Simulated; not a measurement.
Records of electronic-structure calculations.

```json
{"subject": "BeGe (built on the sites of a database entry of CaPb): phonons and vibrational spectra", "lattice_ang": [[2.7935, 0.0, -0.0], [-0.0, 2.7935, -0.0], [-0.0, -0.0, 3.5167]], "atoms": [["Be", 1.0, 0.0, 0.0], ["Ge", 0.5, 0.5, 0.5]], "method": "DFT PBE, scalar-relativistic, plane waves, norm-conserving pseudopotentials", "program": "unnamed code", "settings_of_one_run": "cutoff 1800 eV, 16×16×12 k-mesh, Methfessel-Paxton occupations, smearing width 0.15 eV", "cost": "4 runs, 3.9 min in all on 4 threads of Arm Neoverse V2, shared host (the runs of this entry)", "notes": "The structure was built from a prototype and need not be the compound’s stable phase. With no gap, or one that is small against the smearing, the frequencies hang on the k mesh and the smearing, most of all near Kohn anomalies. The starting cell was built on a prototype and not taken from a measurement, so the phase need not exist. These are harmonic frequencies at zero temperature: anharmonic shifts, linewidths and thermal expansion are left out.", "results": {"space_group_after_relaxation_within_0p01_a": "P4/mmm", "volume_per_atom": "13.7 Å³", "electronic_character": "no gap on this mesh", "highest_optical_mode_at_the_zone_centre_no_lo_to_term": "293 cm⁻¹", "lowest_optical_zone_centre_mode": "20.9 cm⁻¹", "imaginary_modes_at_gamma_the_only_wavevector_solved": "none"}}
```

[Logs are printed without paths, hosts, clocks, repeated set-up lines and the standing remarks that a program may print on its own settings, such as how far it seeks lower states.]

[Hosts, paths, dates, database ids (printed as entryN), source tags and the programs' standing remarks are cut or masked in the printed files.]
